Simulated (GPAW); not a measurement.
# TiS2 (2H monolayer): changed settings of a GW run in GPAW

Aim: change inputs of a GW run on TiS2 (2H monolayer) and see what moves.

Method: LDA and many-body steps on it, plane waves, in GPAW 26.7.0.

## 1. Starting point

The cell holds 3 atoms: 1 Ti and 2 S. Cell: a = 3.255 Å, b = 3.255 Å, c = 14.400 Å, α = 90.0°, β = 90.0°, γ = 120.0°. Vacuum lies along c.

Coordinates:

```
Ti S
1.0
     3.25481    0.00000    0.00000
    -1.62741    2.81875    0.00000
     0.00000    0.00000   14.40000
Ti S
1 2
Cartesian
  0.0000 1.8792 7.2000
  1.6274 0.9396 8.6985
  1.6274 0.9396 5.7015
```

The structure was relaxed with LDA. The runs that relaxed it are not among those shown.

## 2. Base

This step: GPAW 26.7.0; G0W0 on LDA, plane waves, PAW.

Now the one-shot GW correction: screening in the RPA, then the self-energy of the levels asked for.

File run.py:

```python
import json
import numpy as np
from gpaw.mpi import world
from gpaw.response.g0w0 import G0W0

gw = G0W0('full.gpw',
    filename='gw',
    kpts=[0, 2, 9],
    bands=(10, 14),
    ecut=24,
    nbands=35,
    truncation='2D',
    integrate_gamma='sphere',
    q0_correction=True,
    frequencies={'type': 'nonlinear', 'domega0': 0.15, 'omega2': 15.0},
    eta=0.1,
    nblocksmax=True)
gw.calculate()
res = {mode: {k: v for k, v in r.items() if k != 'sigma_eskwn'}
       for mode, r in gw.all_results.items()}

if world.rank == 0:
    with open('result.json', 'w') as f:
        json.dump(res, f, default=lambda x: x.tolist())
```

Run with:

```
$ mpirun -n 4 gpaw python run.py
```

Numbers of over 12 decimals in the logs are rounded to 6 here.

Output:

```text
Using integrator: PointIntegrator
NonLinearFrequencyDescriptor(from 0.000 to 75.270 eV, 164 points)
Nonperiodic BCs:  [False False  True]
Using integrator: PointIntegrator
NonLinearFrequencyDescriptor(from 0.000 to 75.270 eV, 164 points)
Nonperiodic BCs:  [False False  True]
Applying analytical 2D correction to W:
    Evaluating Gamma point contribution to W on a 19x19x1 grid
  ___  _ _ _
 |   || | | |
 | | || | | |
 |__ ||_____|
 |___|

BZ k-points: Symmetries present (total): 12

  [... matrices ...]
81 k-points: 9 x 9 x 1 Monkhorst-Pack grid
12 k-points in the irreducible part of the Brillouin zone
       k-points in crystal coordinates                weights
   0:     0.00000000    0.00000000    0.00000000          1/81
   1:     0.11111111    0.00000000    0.00000000          6/81
   2:     0.22222222   -0.11111111    0.00000000          6/81
   3:     0.22222222    0.00000000    0.00000000          6/81
   4:     0.33333333   -0.11111111    0.00000000         12/81
   5:     0.33333333    0.00000000    0.00000000          6/81
   6:     0.33333333    0.33333333    0.00000000          2/81
   7:     0.44444444   -0.22222222    0.00000000          6/81
   8:     0.44444444   -0.11111111    0.00000000         12/81
   9:     0.44444444    0.00000000    0.00000000          6/81
          ...
  11:     0.44444444    0.44444444    0.00000000          6/81

Distributing spins, k-points and bands (1 x 3 x 4) over 1 process
Number of blocks: 4

Quasi particle states:
k-points (IBZ indices): [0, 2, 9]
Band range: (10, 14)
  [... matrices ...]
Computational parameters:
Plane wave cut-off: 24 eV
Number of bands: 35
Coulomb cutoff: 2D
Broadening: 0.1 eV

fxc modes: GW
Kernel: RPA
Using full-frequency real axis integration
Summing all q:

Calculating screened Coulomb potential
2D Coulomb truncation
NonLinearFrequencyDescriptor(from 0.000 to 75.270 eV, 164 points)
Removing empty qpoint cache files...

Calculating chi0 body with:
    Ground state adapter containing:
    Number of spins: 1
    Number of kpoints: 81
    Number of irreducible kpoints: 12
    Number of completely occupied states: 12
    Number of partially occupied states: 12
    Occupied states memory: 3.375 M / cpu

    Linear response parametrization:
    q_c: [0.0, 0.0, 0.0]
    Number of frequency points: 164
    Planewave cutoff: 24.0
    Number of bands: 35
    Number of planewaves: 41
    Broadening (eta): 0.1
    comm.size: 4
    kncomm.size: 1
    blockcomm.size: 4

    Memory estimate of potentially large arrays:
        chi0_wGG: 1.051651 M / cpu
Integrating chi0 body.

Symmetries of q_c:
    Direct symmetries (Uq -> q): 12
    Indirect symmetries (TUq -> q): 12
In total 24 allowed symmetries.

  [... matrices ...]
12 groups of equivalent kpoints. 85.185185% reduction.

Integral kind: spectral function
Integrating chi0 head and wings.

Symmetries of q_c:
    Direct symmetries (Uq -> q): 12
    Indirect symmetries (TUq -> q): 12
In total 24 allowed symmetries.

  [... matrices ...]
12 groups of equivalent kpoints. 85.185185% reduction.

Integral kind: spectral function wings

Calculating chi0 body with:
    Ground state adapter containing:
    Number of spins: 1
    Number of kpoints: 81
    Number of irreducible kpoints: 12
    Number of completely occupied states: 12
    Number of partially occupied states: 12
    Occupied states memory: 3.375 M / cpu

[... the further q-points ...]

Results:
f:      Occupation numbers
eps:     KS-eigenvalues [eV]
vxc:     KS vxc [eV]
exx:     Exact exchange [eV]
sigma:   Self-energies [eV]
dsigma:  Self-energy derivatives
Z:       Renormalization factors
qp:      QP-energies [eV]

k-point 0 (0): (0.000, 0.000, 0.000)                GW
band       f     eps     vxc     exx   sigma  dsigma       Z      qp
                                                                   GW
  10   1.000  -1.954 -18.494 -19.460   2.218  -0.444   0.693  -1.087
  11   1.000  -1.954 -18.494 -19.460   2.218  -0.444   0.693  -1.087
  12   0.000  -0.127 -18.904 -11.259  -4.343  -0.523   0.657   2.041
  13   0.000   1.660 -19.691 -13.889  -2.817  -0.480   0.676   3.677

k-point 1 (2): (0.222, -0.111, 0.000)                GW
band       f     eps     vxc     exx   sigma  dsigma       Z      qp
                                                                   GW
  10   1.000  -2.775 -17.298 -18.513   2.250  -0.471   0.680  -2.072
  11   1.000  -1.827 -15.610 -17.827   2.620  -0.436   0.696  -1.546
[...]
k-point 2 (9): (0.444, 0.000, 0.000)                GW
band       f     eps     vxc     exx   sigma  dsigma       Z      qp
                                                                   GW
[...]
11   1.000  -2.204 -16.434 -18.193   2.416  -0.430   0.699  -1.744
  12   0.000  -1.203 -16.910 -11.086  -3.086  -0.447   0.691   0.689
  13   0.000   1.040 -22.424 -13.713  -4.815  -0.443   0.693   3.741
```

Run time: 35 s. Hardware: 4 MPI ranks of Arm Neoverse V1, shared host; peak memory 1.7 GiB.

Numbers from this step:

```yaml
g0w0_gap_on_the_points_computed: 1.777 eV
least_direct_g0w0_gap_on_the_computed_points: 2.434 eV
z_at_the_valence_top: 0.6926
z_at_the_conduction_bottom: 0.6911
starting_gap_on_the_mesh: 0.6232 eV
k_of_the_valence_top: 0, 0, 0
k_of_the_conduction_bottom: 0.4444, 0, 0
```

The gap on the mesh goes from 0.62 eV to 1.78 eV, a correction of +1.15 eV.

## 3. Correction for sheets without truncation

Edit run.py of step 2 so:

```diff
@@ -9,5 +9,4 @@
     bands=(10, 14),
-    ecut=24,
-    nbands=35,
-    truncation='2D',
+    ecut=32,
+    nbands=54,
     integrate_gamma='sphere',
```

Run with:

```
$ mpirun -n 4 gpaw python run.py
```

Output:

```text
Using integrator: PointIntegrator
NonLinearFrequencyDescriptor(from 0.000 to 84.506 eV, 170 points)
Nonperiodic BCs:  [False False  True]
Using integrator: PointIntegrator
NonLinearFrequencyDescriptor(from 0.000 to 84.506 eV, 170 points)
Nonperiodic BCs:  [False False  True]

--- the script ended with ---
AssertionError
```

Elapsed: 13 s, on 4 MPI ranks; peak memory 0.67 GiB.

The run stopped with an error after 13 s.

The fault put into this input: correction for sheets without truncation.

## 4. Side by side

Times are wall times on 4 MPI ranks of Arm Neoverse V1, shared host, good to a factor of about two.

```tsv
run	mesh	bands	screening cutoff (eV)	DFT gap (eV)	gap on the mesh (eV)	direct (eV)	time
base	9×9×1	35	24	0.623	1.777	2.434	35 s
```

## 5. What came out

| Property | Result |
| --- | --- |
| base | 1.777 eV |
| known limits | not at the basis limit |

Bands and cutoff are finite, so the gap is not at the basis limit. The miss can reach some tenths of an eV and take either sign; the mesh is an error of its own. These stock PAW sets were not made for GW. In the G0W0 run levels were corrected at 3 k points alone, so a gap called «on the mesh» is the least over those, and an edge elsewhere would be missed. Mesh or cutoff lie under what a gap needs, so these runs test behaviour and cost; their gaps are not to be quoted.

[Paths, hosts, dates, memory and timing lines, banners, echoed tables and standing remarks are left out of the program output.]

[Logs are printed without paths, hosts, clocks, repeated set-up lines and the standing remarks that a program may print on its own settings, such as how far it seeks lower states.]

[Runs of the session that timed out or met a known fault of the program may be left out.]

[Hosts, paths, dates, database ids (printed as entryN), source tags and the programs' standing remarks are cut or masked in the printed files.]
